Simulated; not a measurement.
# Scatterers in a linear Ag-W chain, part 2 of 3

Aim: how strongly do single defects scatter electrons in this chain?

DFT PBE, plane waves, PAW; relaxation of a chain's period (the session's first sound run).

So far. Step 2 (The relaxed wire): The cell's length comes to 5.340 Å with an absolute moment of 4.69 μB a cell.

## (3) The wire at its relaxed period

This step: DFT PBE, plane waves, PAW; channels and complex bands of a perfect chain.

At the relaxed period the Bloch states of the perfect chain are found at each energy: those that move forward count the open channels, and those that decay describe how a disturbance dies away inside the wire itself. An energy step of 0.035 eV is under the 0.039 eV that the program asks for its thermal average at 300 K.

The input, input.yaml:

```yaml
crystal:
  lattice:
    - [7.5, 0.0, 0.0]
    - [0.0, 7.5, 0.0]
    - [0.0, 0.0, 5.3397606804]
  atoms:
    - { symbol: Ag, position: [0.5, 0.5, 0.0], spin: 0.06 }
    - { symbol: W, position: [0.5, 0.5, 0.5], spin: 2.85 }
magnetization:
  spin_polarized: true
kpoints:
  mp_grid: { grid: [1, 1, 15] }
scf:
  occupations: { method: fermi_dirac, width: 0.05 }
hamiltonian:
  xc: pbe
output:
  transmission:
    e_range: [-2, 2]
    de: 0.035
    kmesh: [1, 1]
    reduced_basis: true
    leads: [[0, 0]]
```

On the command line:

```bash
$ dft run input.yaml --threads 4 --pin off --max-ram 8192MiB --backend cpu --events-out ev --progress --plain --runs-dir out
```

Numbers of over 12 decimals in the logs are rounded to 6 here.

Log:

```text
[...]
Crystal: 2 atoms, lattice volume = 300.362 Å³
Basis set: ecut = 420 eV, 5913 PW (Γ)
Bands: 22, of which v1, the nominal top of the filled ones, is band 17 counted from 1 (16 counted from 0)
Symmetry: 16 space group operations
[...]
k-points: 8 of 15
[...]
Starting moments: Σ|m| = 2.91 μB on 2 of 2 sites
[...]
SCF iter   9: F=-17967.129939 eV  HF=-17967.129939 eV  |F-HF|=4.37e-9  |Δ(HF+E_count)|=   1.39e-9  Δρ=2.49e-7 (↑2.49e-7 ↓1.15e-7)  dr2=2.87e-10  dr2_m=5.11e-11  M=4.724 μB ∫|m|=4.725 μB  ethr=1.24e-11  ⟨swp⟩=3.6  Hψ=1252  notcnv=0
SCF 1 converged in 9 iterations: F = -17967.129939 eV  dr2 = 2.87e-10
[...]
transmission: 14 of 84 steps passed
transmission: 21 of 84 steps passed
[...]
transmission: 84 of 84 steps passed
SCF converged after 9 iterations
Magnetization: 4.7242 μB (18.8621 up, 14.1379 down)
Absolute magnetization: 4.7270 μB (∫|ρ↑−ρ↓|, with the PAW one-centre terms)
[...]
Per-site moments (μB) at R_I (Å): [(0.059558, 1.101326), (2.866691, 1.101326)]
Free energy (F): -17967.129939 eV
[...]
Internal energy: -17967.110207 eV  (E = F + TS)
E sigma→0 (E₀):  -17967.120073 eV
Entropy (-TS):   -0.019732 eV (-9.866 meV/atom)
Fermi energy:    -1.813253 eV
[...]
--- Band table (eV; the first three rows and the last of 16) ---
  k-point 0 ↑: bands = [... 13 lower, -4.3404, -2.3015, -2.2608, -2.2465, -1.6556, -1.6556, 0.3169, 0.3169, ... 1 higher]
  k-point 1 ↑: bands = [... 13 lower, -4.3307, -2.3163, -2.2621, -2.2479, -1.7118, -1.7118, 0.3794, 0.3794, ... 1 higher]
  k-point 2 ↑: bands = [... 13 lower, -4.3024, -2.3588, -2.2657, -2.2518, -1.8587, -1.8587, 0.2634, 0.5473, ... 1 higher]
  k-point 7 ↓: bands = [... 13 lower, -2.6254, -2.1802, -0.5990, -0.5990, -0.1863, 0.5876, 0.6346, 3.2005, ... 1 higher]
--- Transmission ---
  basis      : 497 plane waves across, 7 finite elements along
  points     : 1, standing for a mesh of 1 x 1
  filling    : by the input's occupations and mesh, since the crystals that have channels conduct as metals do. If one of these is a semiconductor, that mesh has misplaced its level
  energies   : 115 from -2.000000 to 1.990000 eV about the Fermi level, 0.035000 eV apart; the leads are filled to 0.000000 eV, and channels, transmission and decay are at -0.005000 eV
  crystal 0  : Ag1W1, at the sites [0, 0], period 5.3398 Å: whole cells are its period
    offset         : up to 0.0000 Å between an atom of the period and one for which it stands
    filled         : 12.0 meV over the level at which it is neutral
    channels       : 3.000000e0 up, 1.000000e0 down
    conductance    : 2.7518e14 S/m² at 300 K; may be off by some 0.0 % by where its bands' edges are placed, 0.0 % from the distance to neutral
```

Run time: 19 s. Hardware: 4 threads of Intel Xeon Platinum 8375C at 2.90GHz (Ice Lake), shared host; peak memory 0.65 GiB; 67 s of CPU time.

The column dr2 measures how far the density is from self-consistency, as an energy; F and HF (Harris–Foulkes) agree once it is small.

This step gave:

```yaml
energy_at_zero_smearing: -17967.1201 eV
total_moment: 4.724 μB
absolute_moment: 4.727 μB
channels_at_the_energy_nearest_the_fermi_level_spin_up: 3
channels_at_the_energy_nearest_the_fermi_level_spin_down: 1
conductance_of_the_lead_as_this_run_defines_it: 1.998 G₀
band_gap: 0 eV
```

Table of open channels of the lead by energy, zero at the Fermi level:

```csv
energy (eV),spin up,spin down
-2.000,0,0
-1.790,0,1
-1.615,0,1
-1.405,0,1
-1.195,0,1
-0.985,0,1
-0.810,4,1
-0.600,4,0
-0.390,3,1
-0.215,3,1
-0.005,3,1
0.205,1,1
0.415,1,1
0.590,1,1
0.800,1,1
1.010,1,1
1.185,1,1
1.395,1,3
1.605,1,3
1.815,1,3
```

Spin up; the slowest values at each energy, most degenerate partners merged, listed up to 1.5 1/Å. The Im kz of the slowest decaying states by energy, zero at the Fermi level:

```csv
energy (eV),decay 1 (Å⁻¹),decay 2 (Å⁻¹),decay 3 (Å⁻¹),decay 4 (Å⁻¹)
-2.0000,0.134,0.312,0.360,0.902
-1.7550,0.146,0.334,0.335,0.890
-1.5100,0.137,0.297,0.329,0.867
-1.2650,0.115,0.246,0.293,0.831
-0.9850,0.0708,0.149,0.184,0.766
-0.7400,0.661,0.663,1.14,1.16
-0.4950,0.262,0.317,1.11,1.13
-0.2500,0.290,0.607,0.638,1.08
-0.0050,0.391,0.766,0.797,1.05
0.2400,0.0906,0.458,0.856,0.900
0.4850,0.166,0.508,0.921,0.983
0.7650,0.203,0.554,0.942,0.980
1.0100,0.216,0.588,0.903,0.975
1.2550,0.216,0.617,0.862,0.949
1.5000,0.202,0.646,0.817,0.924
1.7450,0.172,0.679,0.761,0.899
```

Spin down; the slowest values at each energy, most degenerate partners merged, listed up to 1.5 1/Å. Im kz of the slowest decaying states against energy, zero at the Fermi level:

```csv
energy (eV),decay 1 (Å⁻¹),decay 2 (Å⁻¹),decay 3 (Å⁻¹),decay 4 (Å⁻¹)
-2.0000,0.314,0.464,0.568,1.15
-1.7550,0.521,0.564,1.16,1.16
-1.5100,0.557,0.565,1.17,1.17
-1.2650,0.546,0.594,1.17,1.18
-0.9850,0.530,0.612,1.17,1.18
-0.7400,0.511,0.618,1.17,1.18
-0.4950,0.489,0.618,1.15,1.16
-0.2500,0.463,0.611,1.12,1.16
-0.0050,0.431,0.599,1.09,1.15
0.2400,0.394,0.580,1.06,1.12
0.4850,0.348,0.555,1.02,1.09
0.7650,0.279,0.514,0.984,1.06
1.0100,0.190,0.465,0.946,1.03
1.2550,0.390,0.906,1.01,1.01
1.5000,0.248,0.863,0.959,0.978
1.7450,0.816,0.898,0.949,0.992
```

Site moment by atom:

```csv
atom,site moment (μB)
Ag1,0.06
W2,2.87
```

By hand: the program gives 2.7518 × 10^14 S/m² over the cell's cross-section of 56.25 Å² = 5.625 × 10^-19 m², so one cell conducts 1.548 × 10^-4 S. Divided by G0 = 2e²/h = 7.748 × 10^-5 S this is 2.00 G0, a resistance of 6.46 kΩ.

At the computed energy nearest the Fermi level there are 3 spin-up and 1 spin-down channels, and the thermal average gives 2.00 G₀.

## (4) Relaxing the junction

This step: DFT PBE, plane waves, PAW; relaxation of a junction in a chain, ends held.

System of this step: linear Ag-W chain, one Ag replaced by Cd. The cell holds 12 atoms: 5 Ag, 6 W and 1 Cd. Cell: a = 7.500 Å, b = 7.500 Å, c = 32.021 Å, α = 90.0°, β = 90.0°, γ = 90.0°. Vacuum lies along a and b. The structure's axis is c.

0 atom at the defect is free to relax, while 12 are held, a defect atom among them, so that the ends still repeat as a lead.

The input, input.yaml:

```yaml
crystal:
  lattice:
    - [7.5, 0.0, 0.0]
    - [0.0, 7.5, 0.0]
    - [0.0, 0.0, 32.0205640822]
  atoms:
    - { symbol: Ag, position: [0.5, 0.5, 0.0], spin: 0.06 }
    - { symbol: W, position: [0.5, 0.5, 0.083380178], spin: 2.85 }
    - { symbol: Ag, position: [0.5, 0.5, 0.166760356], spin: 0.06 }
    - { symbol: W, position: [0.5, 0.5, 0.250140535], spin: 2.85 }
    - { symbol: Ag, position: [0.5, 0.5, 0.333520713], spin: 0.06 }
    - { symbol: W, position: [0.5, 0.5, 0.416900891], spin: 2.85 }
    - { symbol: Cd, position: [0.5, 0.5, 0.5] }
    - { symbol: W, position: [0.5, 0.5, 0.583099109], spin: 2.85 }
    - { symbol: Ag, position: [0.5, 0.5, 0.666479287], spin: 0.06 }
    - { symbol: W, position: [0.5, 0.5, 0.749859465], spin: 2.85 }
    - { symbol: Ag, position: [0.5, 0.5, 0.833239644], spin: 0.06 }
    - { symbol: W, position: [0.5, 0.5, 0.916619822], spin: 2.85 }
magnetization:
  spin_polarized: true
kpoints:
  mp_grid: { grid: [1, 1, 2] }
scf:
  occupations: { method: fermi_dirac, width: 0.05 }
hamiltonian:
  xc: pbe
relax:
  constraints: [{ sites: [0, 1, 2, 3, 4, 5, 6, 7, 8, 9, 10, 11] }]
  f_tol: 0.03
  max_steps: 40
```

Log:

```text
Error: invalid value for `relax.constraints`: every degree of freedom is frozen — there is nothing to relax (a `cell:` block would make this a fixed-fractional-coordinate cell relaxation)
```

It took 0.05 s on 4 threads; peak memory 0.11 GiB.

The input was rejected at the start.

The program's message: “Error: invalid value for `relax.constraints`: every degree of freedom is frozen — there is nothing to relax (a `cell:` block would make this a fixed-fractional-coordinate cell relaxation)”

## (5) Relaxation of the scattering region

System of this step: linear Ag-W chain, two Ag replaced by In, 2 periods apart. The cell holds 12 atoms: 4 Ag, 6 W and 2 In. Cell: a = 7.500 Å, b = 7.500 Å, c = 31.931 Å, α = 90.0°, β = 90.0°, γ = 90.0°. Vacuum lies along a and b. The structure's axis is c.

0 atom at the defect is free to relax, while 12 are held, a defect atom among them, so that the ends still repeat as a lead.

input.yaml, the sections that differ from step 4:

```yaml
crystal:
  lattice:
    - [7.5, 0.0, 0.0]
    - [0.0, 7.5, 0.0]
    - [0.0, 0.0, 31.9305640822]
  atoms:
    - { symbol: Ag, position: [0.5, 0.5, 0.0], spin: 0.06 }
    - { symbol: W, position: [0.5, 0.5, 0.083615195], spin: 2.85 }
    - { symbol: Ag, position: [0.5, 0.5, 0.16723039], spin: 0.06 }
    - { symbol: W, position: [0.5, 0.5, 0.250845585], spin: 2.85 }
    - { symbol: In, position: [0.5, 0.5, 0.333615195] }
    - { symbol: W, position: [0.5, 0.5, 0.416384805], spin: 2.85 }
    - { symbol: Ag, position: [0.5, 0.5, 0.5], spin: 0.06 }
    - { symbol: W, position: [0.5, 0.5, 0.583615195], spin: 2.85 }
    - { symbol: In, position: [0.5, 0.5, 0.666384805] }
    - { symbol: W, position: [0.5, 0.5, 0.749154415], spin: 2.85 }
    - { symbol: Ag, position: [0.5, 0.5, 0.83276961], spin: 0.06 }
    - { symbol: W, position: [0.5, 0.5, 0.916384805], spin: 2.85 }
# magnetization, kpoints, scf, hamiltonian, relax: as in step 4
```

Log:

```text
Error: invalid value for `relax.constraints`: every degree of freedom is frozen — there is nothing to relax (a `cell:` block would make this a fixed-fractional-coordinate cell relaxation)
```

Elapsed: 0.06 s, on 4 threads; peak memory 0.12 GiB.

The program refused the input before any cycle.

The program's message: “Error: invalid value for `relax.constraints`: every degree of freedom is frozen — there is nothing to relax (a `cell:` block would make this a fixed-fractional-coordinate cell relaxation)”

## (6) Transmission

This step: DFT PBE, plane waves, PAW; transmission of a junction in a chain.

System of this step: linear Ag-W chain, one atom moved sideways, not relaxed. The cell holds 12 atoms: 6 Ag and 6 W. Its edges and angles: a = 7.500 Å, b = 7.500 Å, c = 32.039 Å, α = 90.0°, β = 90.0°, γ = 90.0°. Vacuum lies along a and b. The structure's axis is c.

The cell is now read as a scatterer between two semi-infinite leads, named by two sites one period apart. The scattering states in its self-consistent potential are matched to the leads' states at each energy. One point across is taken, as for a wire in vacuum.

The input, input.yaml:

```yaml
crystal:
  lattice:
    - [7.5, 0.0, 0.0]
    - [0.0, 7.5, 0.0]
    - [0.0, 0.0, 32.0385640822]
  atoms:
    - { symbol: Ag, position: [0.5, 0.5, 0.0], spin: 0.06 }
    - { symbol: W, position: [0.5, 0.5, 0.083333333], spin: 2.85 }
    - { symbol: Ag, position: [0.5, 0.5, 0.166666667], spin: 0.06 }
    - { symbol: W, position: [0.5, 0.5, 0.25], spin: 2.85 }
    - { symbol: Ag, position: [0.5, 0.5, 0.333333333], spin: 0.06 }
    - { symbol: W, position: [0.5, 0.5, 0.416666667], spin: 2.85 }
    - { symbol: Ag, position: [0.553333333, 0.5, 0.5], spin: 0.06 }
    - { symbol: W, position: [0.5, 0.5, 0.583333333], spin: 2.85 }
    - { symbol: Ag, position: [0.5, 0.5, 0.666666667], spin: 0.06 }
    - { symbol: W, position: [0.5, 0.5, 0.75], spin: 2.85 }
    - { symbol: Ag, position: [0.5, 0.5, 0.833333333], spin: 0.06 }
    - { symbol: W, position: [0.5, 0.5, 0.916666667], spin: 2.85 }
magnetization:
  spin_polarized: true
kpoints:
  mp_grid: { grid: [1, 1, 4] }
scf:
  occupations: { method: fermi_dirac, width: 0.05 }
hamiltonian:
  xc: pbe
output:
  transmission:
    e_range: [-2, 2]
    de: 0.035
    kmesh: [1, 1]
    reduced_basis: true
    leads: [[10, 0]]
  dos: { projected: true, e_range: [-4, 3] }
  write_potential: true
  write_density: true
  volumetric_format: npy
```

Log:

```text
[...]
Crystal: 12 atoms, lattice volume = 1802.169 Å³
Basis set: ecut = 420 eV, 35323 PW (Γ)
Bands: 130, of which v1, the nominal top of the filled ones, is band 99 counted from 1 (98 counted from 0)
Symmetry: 4 space group operations
[...]
k-points: 3 of 4
[...]
Starting moments: Σ|m| = 17.46 μB on 12 of 12 sites
[...]
SCF iter  11: F=-107802.805661 eV  HF=-107802.805661 eV  |F-HF|=7.57e-10  |Δ(HF+E_count)|=   4.43e-8  Δρ=4.85e-7 (↑4.85e-7 ↓4.33e-7)  dr2=1.14e-8  dr2_m=1.38e-9  M=28.238 μB ∫|m|=28.248 μB  ethr=5.05e-11  ⟨swp⟩=9.5  Hψ=2695  notcnv=0
SCF 1 converged in 11 iterations: F = -107802.805661 eV  dr2 = 1.14e-8
[...]
transmission: 80 of 480 steps passed
transmission: 120 of 480 steps passed
[...]
transmission: 480 of 480 steps passed
WARN: The output density's exchange-correlation potential varies sharply where the density is thin. Do not read a vacuum level from v_tot or v_xc, or from such a field of the output density. On a cell that repeats whose density bears no net charge and no dipole along the vacuum's axis use v_es (v_loc + v_h of the components); under efield.dipole_correction with no amplitude use v_es + v_field, which holds any externa [...]
SCF converged after 11 iterations
Magnetization: 28.2376 μB (113.1188 up, 84.8812 down)
Absolute magnetization: 28.2613 μB (∫|ρ↑−ρ↓|, with the PAW one-centre terms)
[...]
Per-site moments (μB) at R_I (Å): [(0.057030, 1.101326), (2.855392, 1.101326), (0.056270, 1.101326), (2.857670, 1.101326), (0.059818, 1.101326), (2.869843, 1.101326), (0.058732, 1.113617), (2.869843, 1.101326), (0.059818, 1.101326), (2.857670, 1.101326), (0.056270, 1.101326), (2.855392, 1.101326)]
Free energy (F): -107802.805661 eV
[...]
Internal energy: -107802.690488 eV  (E = F + TS)
E sigma→0 (E₀):  -107802.748075 eV
Entropy (-TS):   -0.115172 eV (-9.598 meV/atom)
Fermi energy:    -1.837895 eV
[...]
--- Band table (eV; the first three rows and the last of 6) ---
  k-point 0 ↑: bands = [... 95 lower, -2.3739, -2.3134, -2.3134, -2.3037, -2.3013, -2.2945, -2.2914, -2.2889, ... 27 higher]
  k-point 1 ↑: bands = [... 95 lower, -2.3332, -2.3134, -2.3045, -2.3012, -2.3009, -2.2929, -2.2916, -2.2889, ... 27 higher]
  k-point 2 ↑: bands = [... 95 lower, -2.3414, -2.3134, -2.3042, -2.3014, -2.2946, -2.2919, -2.2896, -2.2821, ... 27 higher]
  k-point 2 ↓: bands = [... 95 lower, -0.1919, -0.1776, -0.1412, -0.0781, -0.0642, 0.0870, 0.0972, 0.3644, ... 27 higher]
--- Transmission ---
  basis      : 497 plane waves across, 40 finite elements along
  points     : 1, standing for a mesh of 1 x 1
[...]
crystal 0  : W1Ag1, at the sites [10, 0], period 5.3398 Å, over 29.37 Å; its Hamiltonian steps by up to 7.2 meV
[...]
filled         : 3.6 meV over the level at which it is neutral
    channels       : 3.000000e0 up, 1.000000e0 down
[...]
junction   : crystal 0 to crystal 0, 0.64 to 27.34 Å
    transmission   : 2.671779e0 up, 9.969294e-1 down
    error estimate : 5.081780e-4 up, 6.152973e-5 down from the reduction of the transverse basis, at the most 6.075919e-3 at -0.425000 eV
    conductance    : 2.5128e14 S/m² at 300 K (2.5107e14 on every other energy)
    error estimate : 0.1 % from the energy spacing and 0.0 % from band edges of the leads and from resonances (wavevectors taken as independent; lower de), 0.0 % from the reduction of the transverse basis, 0.5 % from the steps of its leads' Hamiltonians or their offsets (lay more layers), 0.1 % from the distance to neutral
    resistance     : 4.1501e-5 Ω µm² beyond half of each lead's own
```

Wall time 2.1 min (4 threads); peak memory 4.2 GiB.

Numbers from this step:

* energy at zero smearing: -107802.7481 eV
* total moment: 28.24 μB
* absolute moment: 28.26 μB
* transmission at the energy nearest the Fermi level, spin up: 2.672
* transmission at the energy nearest the Fermi level, spin down: 0.9969
* step of the lead's Hamiltonian: 7.2 meV
* conductance of the junction: 1.824 G₀

(Continued in part 3 of 3.)

[Logs are printed without paths, hosts, clocks, repeated set-up lines and the standing remarks that a program may print on its own settings, such as how far it seeks lower states.]

[Hosts, paths, dates, database ids (printed as entryN), source tags and the programs' standing remarks are cut or masked in the printed files.]
